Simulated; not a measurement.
# Slab bands of 1T-HfTe2, single

Aim: the slab bands of 1T-HfTe2, single, with their weight on the outer layers.

Program: an electronic-structure code. Level of theory: plane-wave DFT, PBE-D3(BJ), built-in PAW, in the first sound run; inputs show where later runs differ. Results are calculated unless marked as measured.

## Step 1: Starting point

The cell holds 3 atoms: 2 Te and 1 Hf. Cell: a = 3.970 Å, b = 3.970 Å, c = 21.793 Å, α = 90.0°, β = 90.0°, γ = 120.0°. Vacuum lies along c.

## Step 2: Relaxing the slab

The structure is relaxed first, because levels and dipoles at a surface follow the positions of the outer atoms.

input.yaml

```yaml
crystal:
  lattice:
    - [3.97, 0.0, 0.0]
    - [-1.985, 3.438120853, 0.0]
    - [0.0, 0.0, 21.7931473299]
  atoms:
    - { symbol: Te, position: [0.6666666667, 0.3333333333, 0.412973852] }
    - { symbol: Hf, position: [0.0, 0.0, 0.5] }
    - { symbol: Te, position: [0.3333333333, 0.6666666667, 0.587026148] }
kpoints:
  mp_grid: { grid: [12, 12, 1] }
hamiltonian:
  xc: pbe
  dispersion: d3bj
scf:
  occupations: { method: fermi_dirac, width: 0.1 }
  convergence: { dr2_threshold: 1.0e-08 }
efield:
  axis: 3
  dipole_correction: true
  ramp_position: 0.97
  ramp_width: 0.06
relax:
  f_tol: 0.01
  max_steps: 60
output:
  write_potential: true
  write_density: true
  volumetric_format: npy
```

The run is started by

```
dft run input.yaml --threads 2 --pin off --max-ram 3072MiB --backend cpu --events-out ev --progress --plain --runs-dir out
```

Numbers of over 12 decimals in the logs are rounded to 6 here.

What it wrote:

```text
Engine: dft, aarch64-unknown-linux-gnu
Pseudopotentials: kind: paw
Pseudopotential: Te, paw, valence charge 16, recommended cutoff 420 eV (normal), Te.paw
Pseudopotential: Hf, paw, valence charge 26, recommended cutoff 420 eV (normal), Hf.paw
Functional definition: PBE
  parameter kappa = 0.804
  parameter beta = 0.066725
  exchange = pbe_x(kappa = kappa, mu = beta*pi^2/3)
  correlation = pbe_c(beta = beta)
Crystal: 3 atoms, lattice volume = 297.462 Å³
Basis set: ecut = 420 eV, 5869 PW (Γ), exchange–correlation on 54×54×300 points (8 copies of the dense FFT grid, shifted against one another)
Bands: 35, of which v1, the nominal top of the filled ones, is band 29 counted from 1 (28 counted from 0)
Symmetry: 6 space group operations
k-points: 19 of 144 (time reversal used)
Non-local potential: Te, projectors of the file, l = 0: 2, l = 1: 2, l = 2: 2, l = 3: 2
Non-local potential: Hf, projectors of the file, l = 0: 3, l = 1: 2, l = 2: 2, l = 3: 3
PAW form: soft (Blöchl's): semilocal exchange-correlation on the pseudo side does not see the compensation charge
PAW one-centre angular grid: Te, 590 points (default); XC on 64 Gauss nodes
PAW one-centre angular grid: Hf, 590 points (default); XC on 64 Gauss nodes
Initial density: superposition of atomic densities (neutral atoms: chi_scale 0, normalization atom), corrected by the library's trained network
Initial wavefunctions: pseudopotential atomic-orbital guess
Functional: x = pbe(κ = 0.804, μ = 0.219515), c = pbe(β = 0.066725)
SCF iter   1: F=—  HF=-29684.484707 eV  |F-HF|=—  |Δ(HF+E_count)|=         —  Δρ=1.08e-3  dr2=1.58e-2  ethr=1.77e-3  p=0.000 e·Å  D=7.25e-14 V/Å  ΔV_dip=-0.00 eV  dr2_dipole=1.34e-8  V_vac-E_F(+/−)=4.57/4.57 eV  ⟨swp⟩=8.7  Hψ=2925  notcnv=0
efield: sawtooth ramp at fractional position 0.9700 (set: `efield.ramp_position`, or a place that a band, a saddle search or an elastic batch's reference lends), width 0.0600; the density the first Hamiltonian is built on has a dipole p = 0.000 e·Å; the dipole correction subtracts the counter field D = 7.25e-14 V/Å, which shifts the + side's vacuum level by -0.00 eV against the − side's; the planar-averaged density in the ramp window peaks in size at 8.0e-7 e/Å³
preconditioner: auto → LDOS  [metal: Δε(μ)=0.118 eV  Ē_g=11.195 eV  σ=0.100 eV  W_gap=0.27  n_scr=56 (ndim 8)  ℏωp=11.8 eV  f_vac=0.662  D(μ)=0.78/eV (n_scr^D=4)  β→1.0]
SCF iter   2: F=—  HF=-29684.494474 eV  |F-HF|=—  |Δ(HF+E_count)|=   9.77e-3  Δρ=1.75e-3  dr2=6.64e-2  ethr=2.72e-5  p=-0.000 e·Å  D=-5.74e-5 V/Å  ΔV_dip=0.00 eV  dr2_dipole=1.06e-7  V_vac-E_F(+/−)=4.89/4.89 eV  ⟨swp⟩=3.0  Hψ=1606  notcnv=0
SCF iter   3: F=—  HF=-29684.484156 eV  |F-HF|=—  |Δ(HF+E_count)|=   1.03e-2  Δρ=1.84e-4  dr2=1.91e-4  ethr=2.72e-5  p=-0.000 e·Å  D=-1.04e-5 V/Å  ΔV_dip=0.00 eV  dr2_dipole=2.17e-11  V_vac-E_F(+/−)=4.71/4.71 eV  ⟨swp⟩=2.1  Hψ=1306  notcnv=0
SCF iter   4: F=—  HF=-29684.484132 eV  |F-HF|=—  |Δ(HF+E_count)|=   2.40e-5  Δρ=8.02e-5  dr2=4.31e-5  ethr=3.29e-7  p=0.000 e·Å  D=6.47e-7 V/Å  ΔV_dip=-0.00 eV  dr2_dipole=3.01e-13  V_vac-E_F(+/−)=4.71/4.71 eV  ⟨swp⟩=2.0  Hψ=1200  notcnv=0
SCF iter   5: F=—  HF=-29684.484120 eV  |F-HF|=—  |Δ(HF+E_count)|=   1.18e-5  Δρ=2.62e-5  dr2=1.55e-6  ethr=7.44e-8  p=0.000 e·Å  D=1.02e-6 V/Å  ΔV_dip=-0.00 eV  dr2_dipole=9.33e-14  V_vac-E_F(+/−)=4.71/4.71 eV  ⟨swp⟩=3.0  Hψ=1409  notcnv=0
SCF iter   6: F=—  HF=-29684.484146 eV  |F-HF|=—  |Δ(HF+E_count)|=   2.59e-5  Δρ=6.09e-6  dr2=1.50e-7  ethr=2.67e-9  p=0.000 e·Å  D=5.37e-7 V/Å  ΔV_dip=-0.00 eV  dr2_dipole=1.29e-12  V_vac-E_F(+/−)=4.71/4.71 eV  ⟨swp⟩=2.0  Hψ=1218  notcnv=0
SCF iter   7: F=—  HF=-29684.484146 eV  |F-HF|=—  |Δ(HF+E_count)|=   6.10e-8  Δρ=2.13e-6  dr2=4.24e-8  ethr=2.58e-10  p=0.000 e·Å  D=1.15e-7 V/Å  ΔV_dip=-0.00 eV  dr2_dipole=2.25e-14  V_vac-E_F(+/−)=4.71/4.71 eV  ⟨swp⟩=2.0  Hψ=1043  notcnv=0
SCF iter   8: F=-29684.484146 eV  HF=-29684.484146 eV  |F-HF|=1.02e-8  |Δ(HF+E_count)|=   3.54e-8  Δρ=5.30e-7  dr2=6.19e-10  ethr=1.72e-11  p=0.000 e·Å  D=7.61e-8 V/Å  ΔV_dip=-0.00 eV  dr2_dipole=1.39e-13  V_vac-E_F(+/−)=4.71/4.71 eV  ⟨swp⟩=6.7  Hψ=4176  notcnv=0
SCF 1 converged in 8 iterations: F = -29684.484146 eV  dr2 = 6.19e-10
  greatest PAW one-centre occupation: 0.998 electrons in one spin orbital (limit 2), on the Hf atom at site 1 (counted from 0), in its partial waves of l = 3
relax step   1: F+E_penalty+E_count = -29684.48414608 eV  Δ(F+E_penalty+E_count) = +0.000e0 eV  max|allowed force component| = 1.095e0 eV/Å  Δτ_max = 0.0000 Å  (8 SCF iters, accepted)
Initial density: handed on by an earlier stage of this run
Initial wavefunctions: those handed on with the density
iter 1 solved again at ethr=3.51e-4 eV; its pass at ethr=3.10e-3 eV (dr2=2.04e-1 eV) is discarded
SCF iter   1: F=—  HF=-29684.630230 eV  |F-HF|=—  |Δ(HF+E_count)|=         —  Δρ=5.03e-3  dr2=2.07e-1  ethr=3.51e-4  p=0.000 e·Å  D=7.61e-8 V/Å  ΔV_dip=-0.00 eV  dr2_dipole=3.36e-13  V_vac-E_F(+/−)=4.87/4.87 eV  ⟨swp⟩=1.4  Hψ=2682  notcnv=0
efield: sawtooth ramp at fractional position 0.9700 (set: `efield.ramp_position`, or a place that a band, a saddle search or an elastic batch's reference lends), width 0.0600; the density the first Hamiltonian is built on has a dipole p = 0.000 e·Å; the dipole correction subtracts the counter field D = 7.61e-8 V/Å, which shifts the + side's vacuum level by -0.00 eV against the − side's; the planar-averaged density in the ramp window peaks in size at 2.6e-6 e/Å³
preconditioner: auto → LDOS  [metal: Δε(μ)=0.087 eV  Ē_g=11.474 eV  σ=0.100 eV  W_gap=0.21  n_scr=56 (ndim 8)  ℏωp=11.8 eV  f_vac=0.681  D(μ)=0.68/eV (n_scr^D=4)  β→1.0]
SCF iter   2: F=—  HF=-29684.663230 eV  |F-HF|=—  |Δ(HF+E_count)|=   3.30e-2  Δρ=4.76e-3  dr2=4.00e-1  ethr=3.51e-4  p=-0.000 e·Å  D=-1.13e-6 V/Å  ΔV_dip=0.00 eV  dr2_dipole=8.74e-11  V_vac-E_F(+/−)=4.40/4.40 eV  ⟨swp⟩=4.8  Hψ=1610  notcnv=0
SCF iter   3: F=—  HF=-29684.596265 eV  |F-HF|=—  |Δ(HF+E_count)|=   6.70e-2  Δρ=7.36e-4  dr2=2.06e-3  ethr=3.51e-4  p=0.000 e·Å  D=1.14e-6 V/Å  ΔV_dip=-0.00 eV  dr2_dipole=1.29e-10  V_vac-E_F(+/−)=4.76/4.76 eV  ⟨swp⟩=3.0  Hψ=1037  notcnv=0
SCF iter   4: F=—  HF=-29684.596224 eV  |F-HF|=—  |Δ(HF+E_count)|=   4.10e-5  Δρ=2.04e-4  dr2=1.15e-4  ethr=3.54e-6  p=-0.000 e·Å  D=-1.86e-6 V/Å  ΔV_dip=0.00 eV  dr2_dipole=1.47e-10  V_vac-E_F(+/−)=4.77/4.77 eV  ⟨swp⟩=2.4  Hψ=1198  notcnv=0
[...]
preconditioner: auto → LDOS  [metal: Δε(μ)=0.097 eV  Ē_g=11.366 eV  σ=0.100 eV  W_gap=0.24  n_scr=56 (ndim 8)  ℏωp=11.8 eV  f_vac=0.674  D(μ)=0.64/eV (n_scr^D=4)  β→1.0]
SCF iter   2: F=—  HF=-29684.641780 eV  |F-HF|=—  |Δ(HF+E_count)|=   6.84e-3  Δρ=1.78e-3  dr2=6.13e-2  ethr=3.62e-5  p=0.000 e·Å  D=4.48e-7 V/Å  ΔV_dip=-0.00 eV  dr2_dipole=1.35e-11  V_vac-E_F(+/−)=4.92/4.92 eV  ⟨swp⟩=3.3  Hψ=1294  notcnv=0  recentre
SCF iter   3: F=—  HF=-29684.632478 eV  |F-HF|=—  |Δ(HF+E_count)|=   9.30e-3  Δρ=4.95e-4  dr2=1.82e-3  ethr=3.62e-5  p=-0.000 e·Å  D=-5.56e-8 V/Å  ΔV_dip=0.00 eV  dr2_dipole=8.37e-14  V_vac-E_F(+/−)=4.76/4.76 eV  ⟨swp⟩=2.1  Hψ=921  notcnv=0
SCF iter   4: F=—  HF=-29684.632245 eV  |F-HF|=—  |Δ(HF+E_count)|=   2.33e-4  Δρ=8.84e-5  dr2=1.74e-5  ethr=3.14e-6  p=0.000 e·Å  D=3.20e-8 V/Å  ΔV_dip=-0.00 eV  dr2_dipole=9.96e-13  V_vac-E_F(+/−)=4.77/4.77 eV  ⟨swp⟩=2.1  Hψ=914  notcnv=0
SCF iter   5: F=—  HF=-29684.632215 eV  |F-HF|=—  |Δ(HF+E_count)|=   3.04e-5  Δρ=3.80e-5  dr2=8.06e-6  ethr=3.00e-8  p=0.000 e·Å  D=1.34e-7 V/Å  ΔV_dip=-0.00 eV  dr2_dipole=3.29e-13  V_vac-E_F(+/−)=4.77/4.77 eV  ⟨swp⟩=2.3  Hψ=1238  notcnv=0
SCF iter   6: F=—  HF=-29684.632238 eV  |F-HF|=—  |Δ(HF+E_count)|=   2.35e-5  Δρ=1.17e-5  dr2=3.50e-7  ethr=1.39e-8  p=0.000 e·Å  D=1.60e-8 V/Å  ΔV_dip=-0.00 eV  dr2_dipole=1.07e-14  V_vac-E_F(+/−)=4.77/4.77 eV  ⟨swp⟩=2.0  Hψ=992  notcnv=0
SCF iter   7: F=—  HF=-29684.632239 eV  |F-HF|=—  |Δ(HF+E_count)|=   8.80e-7  Δρ=3.40e-6  dr2=1.44e-7  ethr=6.04e-10  p=0.000 e·Å  D=1.43e-8 V/Å  ΔV_dip=-0.00 eV  dr2_dipole=2.23e-16  V_vac-E_F(+/−)=4.77/4.77 eV  ⟨swp⟩=2.2  Hψ=1077  notcnv=0
SCF iter   8: F=-29684.632239 eV  HF=-29684.632239 eV  |F-HF|=1.21e-8  |Δ(HF+E_count)|=   4.75e-8  Δρ=1.03e-6  dr2=5.60e-9  ethr=1.72e-11  p=0.000 e·Å  D=2.40e-8 V/Å  ΔV_dip=-0.00 eV  dr2_dipole=1.55e-14  V_vac-E_F(+/−)=4.77/4.77 eV  ⟨swp⟩=7.7  Hψ=4399  notcnv=0
SCF 3 converged in 8 iterations: F = -29684.632239 eV  dr2 = 5.60e-9
relax step   3: F+E_penalty+E_count = -29684.63223906 eV  Δ(F+E_penalty+E_count) = -3.595e-2 eV  max|allowed force component| = 7.392e-2 eV/Å  Δτ_max = 0.0548 Å  (8 SCF iters, accepted)
SCF iter   1: F=—  HF=-29684.632871 eV  |F-HF|=—  |Δ(HF+E_count)|=         —  Δρ=2.05e-4  dr2=3.58e-4  ethr=7.28e-6  p=0.000 e·Å  D=2.40e-8 V/Å  ΔV_dip=-0.00 eV  dr2_dipole=2.17e-14  V_vac-E_F(+/−)=4.76/4.76 eV  ⟨swp⟩=2.2  Hψ=1208  notcnv=0
efield: sawtooth ramp at fractional position 0.9700 (set: `efield.ramp_position`, or a place that a band, a saddle search or an elastic batch's reference lends), width 0.0600; the density the first Hamiltonian is built on has a dipole p = 0.000 e·Å; the dipole correction subtracts the counter field D = 2.40e-8 V/Å, which shifts the + side's vacuum level by -0.00 eV against the − side's; the planar-averaged density in the ramp window peaks in size at 3.3e-6 e/Å³
preconditioner: auto → LDOS  [metal: Δε(μ)=0.058 eV  Ē_g=11.367 eV  σ=0.100 eV  W_gap=0.14  n_scr=56 (ndim 8)  ℏωp=11.8 eV  f_vac=0.674  D(μ)=0.68/eV (n_scr^D=4)  β→1.0]
SCF iter   2: F=—  HF=-29684.632941 eV  |F-HF|=—  |Δ(HF+E_count)|=   7.01e-5  Δρ=2.10e-4  dr2=8.33e-4  ethr=6.18e-7  p=-0.000 e·Å  D=-3.59e-8 V/Å  ΔV_dip=0.00 eV  dr2_dipole=9.38e-14  V_vac-E_F(+/−)=4.78/4.78 eV  ⟨swp⟩=2.4  Hψ=997  notcnv=0
SCF iter   3: F=—  HF=-29684.632825 eV  |F-HF|=—  |Δ(HF+E_count)|=   1.16e-4  Δρ=5.09e-5  dr2=3.36e-5  ethr=6.18e-7  p=0.000 e·Å  D=1.52e-8 V/Å  ΔV_dip=-0.00 eV  dr2_dipole=4.27e-14  V_vac-E_F(+/−)=4.76/4.76 eV  ⟨swp⟩=3.0  Hψ=1305  notcnv=0
SCF iter   4: F=—  HF=-29684.632814 eV  |F-HF|=—  |Δ(HF+E_count)|=   1.09e-5  Δρ=9.94e-6  dr2=3.05e-7  ethr=5.79e-8  p=-0.000 e·Å  D=-9.27e-9 V/Å  ΔV_dip=0.00 eV  dr2_dipole=4.84e-15  V_vac-E_F(+/−)=4.77/4.77 eV  ⟨swp⟩=2.0  Hψ=1121  notcnv=0
SCF iter   5: F=—  HF=-29684.632842 eV  |F-HF|=—  |Δ(HF+E_count)|=   2.73e-5  Δρ=1.47e-6  dr2=5.74e-9  ethr=1.72e-11  p=-0.000 e·Å  D=-1.27e-9 V/Å  ΔV_dip=0.00 eV  dr2_dipole=9.08e-16  V_vac-E_F(+/−)=4.77/4.77 eV  ⟨swp⟩=8.1  Hψ=4877  notcnv=0
SCF iter   6: F=-29684.632842 eV  HF=-29684.632842 eV  |F-HF|=6.17e-9  |Δ(HF+E_count)|=   2.65e-8  Δρ=4.72e-7  dr2=3.89e-10  ethr=9.90e-12  p=0.000 e·Å  D=6.03e-9 V/Å  ΔV_dip=-0.00 eV  dr2_dipole=2.35e-15  V_vac-E_F(+/−)=4.77/4.77 eV  ⟨swp⟩=6.1  Hψ=4146  notcnv=0
SCF 4 converged in 6 iterations: F = -29684.632842 eV  dr2 = 3.89e-10
relax step   4: F+E_penalty+E_count = -29684.63284164 eV  Δ(F+E_penalty+E_count) = -6.026e-4 eV  max|allowed force component| = 3.634e-3 eV/Å  Δτ_max = 0.0078 Å  (6 SCF iters, accepted)
NSCF: frozen V_eff on 19 k-points
the band table was solved once a step of the walk had ended and its energy, with any forces and stress, was formed, with the checks that follow a solve (3017 applications of the Hamiltonian). They found nothing against the state; the energy, forces and stress were not computed again (output.eigenvalues in the input reference)
WARN: The output density's exchange-correlation potential varies sharply where the density is thin. Do not read a vacuum level from v_tot or v_xc, or from such a field of the output density. On a cell that repeats whose density bears no net charge and no dipole along the vacuum's axis use v_es (v_loc + v_h of the components); under efield.dipole_correction with no amplitude use v_es + v_field, which holds any externa [...]
SCF converged after 6 iterations
Free energy (F): -29684.632842 eV
Harris-Foulkes:  -29684.632842 eV  (|F-HF|=6.17e-9)
Internal energy: -29684.610733 eV  (E = F + TS)
E sigma→0 (E₀):  -29684.621787 eV
Entropy (-TS):   -0.022108 eV (-7.369 meV/atom)
Fermi energy:    0.110389 eV
Dipole field:    D = -0.000000 V/Å  (p = -0.000000 e·Å, saw-weighted, corrected)
Work function:   Φ+ = 4.7656 eV   Φ− = 4.7656 eV
Levels:          The Fermi level and band energies are counted from a zero that moves with the ramp; work functions are not
--- Per-component energies (eV) ---
  E_band       = -1289.567915
  E_kinetic    = 780.985416
  E_local      = -57454.397442  (includes V_loc(G=0)·N_el)
  E_nonlocal   = -1864.498839
  E_hartree    = 28528.026866
  E_xc         = -547.381293
  E_vxc        = -472.832610  (∫ρ·V_xc dr)
  E_paw        = -16251.561191  (= ΣΔE_a)
  E_vpaw       = 665.122797  (= ΣTr[D̂ρ^β])
  E_aug_tail   = -0.000399  (compensation charges beyond the density's cutoff)
  E_efield     = 0.000000  (sawtooth field / dipole correction)
  E_vefield    = 0.000000  (∫n·V_field dr)
  E_ewald      = 17125.104833
  E_disp       = -0.888684  (pairwise vdW)
  E_smearing   = -0.022108  (= −TS)
  E_closure    = 0.000000  (closes the sum)
  Σ components = -29684.632842   (vs F -29684.632842, Δ=0.00e0)
--- Forces (eV/Å), atoms counted from 1 ---
  atom   1  Te     0.00000000     0.00000000    -0.00363424
  atom   2  Hf    -0.00000000     0.00000000    -0.00000009
  atom   3  Te     0.00000000    -0.00000000     0.00363435
  max |Σ_I F_I| component: 1.07e-8 eV/Å
--- Band table (eV; the first three rows and the last of 19) ---
  k-point 0: bands = [... 25 lower, -1.9477, -1.2804, 0.4524, 0.4524, 1.0403, 1.0403, 1.1353, 3.9127, ... 2 higher]
  k-point 1: bands = [... 25 lower, -1.9259, -1.0593, -0.3292, 0.0823, 1.0169, 1.4108, 1.5148, 3.7607, ... 2 higher]
  k-point 2: bands = [... 25 lower, -1.8818, -1.4905, -0.8683, -0.3968, 0.8161, 1.8727, 1.8956, 3.3242, ... 2 higher]
  k-point 18: bands = [... 25 lower, -3.5043, -2.3808, -2.0553, -2.0553, 1.6481, 2.1981, 2.1981, 3.9280, ... 2 higher]
--- Relaxed structure (4 steps of the walk, 4 accepted, 0 SCFs on fresh bases) ---
  F+E_penalty+E_count = -29684.63284164 eV   max|allowed force component| = 3.634e-3 eV/Å
  atoms:
    - { symbol: Te, position: [0.666667, 0.333333, 0.419048] }
    - { symbol: Hf, position: [0, 0, 0.500000] }
    - { symbol: Te, position: [0.333333, 0.666667, 0.580952] }
```

It took 65 s on 2 threads of Arm Neoverse N1, shared host; peak memory 0.56 GiB.

Relaxation path:

```tsv
step	energy less that of the first step (eV)	largest force component (eV/Å)
1	0.0000	1.0954
2	-0.1121	0.5867
3	-0.1481	0.0739
4	-0.1487	0.0036
```

The run keeps the 6 symmetry operations that it works with, so distortions that break them were not tested.

The atoms that moved most (Å):

```tsv
atom	dx	dy	dz	length
Te3	0.000	0.000	-0.132	0.132
Te1	0.000	0.000	0.132	0.132
```

Final coordinates:

```xyz
3
Lattice="3.9700 0.0000 0.0000 -1.9850 3.4381 0.0000 0.0000 0.0000 21.7931" Properties=species:S:1:pos:R:3
Te    1.9850    1.1460    9.1324
Hf    0.0000    0.0000   10.8966
Te    0.0000    2.2921   12.6608
```

This step gave:

* energy at zero smearing: -29684.6218 eV
* work function, upper face: 4.766 eV

The relaxation took 4 steps and lowered the energy by 0.15 eV; the largest force on the free atoms ends at 0.0036 eV/Å.

The work function of the upper face is 4.77 eV.

(Continued in part 2 of 2.)

[Logs are printed without paths, hosts, clocks, repeated set-up lines and the standing remarks that a program may print on its own settings, such as how far it seeks lower states.]

[Hosts, paths, dates, database ids (printed as entryN), source tags and the programs' standing remarks are cut or masked in the printed files.]

[Maps of the electrostatic potential energy from the program leave out the sawtooth potential of an applied field or a dipole correction, so their vacuum need not be flat; planar profiles and work functions include it.]
